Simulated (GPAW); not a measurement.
## CO in line between two Re chains: current against bias, fitted and tested on a withheld row

System: CO in line between two Re chains, 14 Re, 1 C and 1 O in the cell. Cell as run: a = 9.000, b = 9.000, c = 33.713 Å, angles 90.0, 90.0, 90.0°, 16 atoms. From the study “Settings that the conductance of CO in line between two Re chains needs”.

Method: GPAW LCAO, PAW setups; Landauer transmission from Green's functions with principal layers (ASE), zero bias; GPAW LCAO, PAW setups; Landauer transmission from Green's functions with principal layers (ASE), zero bias (GPAW 26.7.0). Settings shared by all rows: szp(dzp) basis, PBE, grid spacing 0.18 Å, smearing width 0.1 eV, energies (-2, 2, 0.05) eV, broadening 0.0001 eV, 1×1×3 SCF mesh, 10 k-points along the leads, period 11.25 Å, temperature 500 K. This run has no spin polarisation, although Re can carry a moment. The geometry was built from estimated bond lengths and not relaxed, so the numbers describe this model structure. The run had no spin polarisation, so a magnetic state, which chains and small molecules with open shells often have, wasn't tested. Spin-orbit coupling is left out, which matters for the heavy atoms here. The currents use the zero-bias T(E) throughout, which holds only while the bias is small against the distance to the nearest feature.

Current through one cell, from the zero-bias transmission. not self-consistent under bias; the bias window is split evenly.

The table, with one value held back:

| bias (V) | current (μA) |
| --- | --- |
| 0.1 | 13.8 |
| 0.2 | 27.6 |
| 0.5 | ? |
| 1 | 136.8 |
| 1.5 | 203.8 |
| 2 | 269.6 |

Choose a law, fit it, and give the withheld current (bias = 0.5 V).

**Law.** With a transmission fixed at zero bias and a window split evenly, the current is odd in the bias: the first term is the conductance and the next ones follow the change of the transmission across the window. In symbols, I = c1 V + c3 V³ + c5 V⁵, with current in μA.

**Fit.** Least squares on 5 rows gives c1 = 137.75, c3 = -0.97661 and c5 = 0.059872.

| bias (V) | computed | fit | computed − fit |
| --- | --- | --- | --- |
| 0.1 | 13.8 | 13.77 | 0.03 |
| 0.2 | 27.6 | 27.54 | 0.06 |
| 1 | 136.8 | 136.83 | -0.03 |
| 1.5 | 203.8 | 203.78 | 0.02 |
| 2 | 269.6 | 269.60 | 0.00 |

In this fit the linear term is a conductance of 1.78 G₀ (G₀ = 77.48 μS).

**Prediction.** At bias = 0.5 V the law predicts 68.75 μA. The computed value is 68.8 μA, within one unit of its last digit of the prediction. The row lies between fitted rows, so this is an interpolation. The miss is of the size of the rounding of the printed values.

Run time: 2.7 min on 1 thread of Arm Neoverse V2, shared host (GPAW, transmission, PBE, LCAO, Re14CO, 16 atoms, k-mesh 1×1×3, basis szp(dzp), transverse mesh 1×1).

[Hosts, paths, dates, database ids (printed as entryN), source tags and the programs' standing remarks are cut or masked in the printed files.]
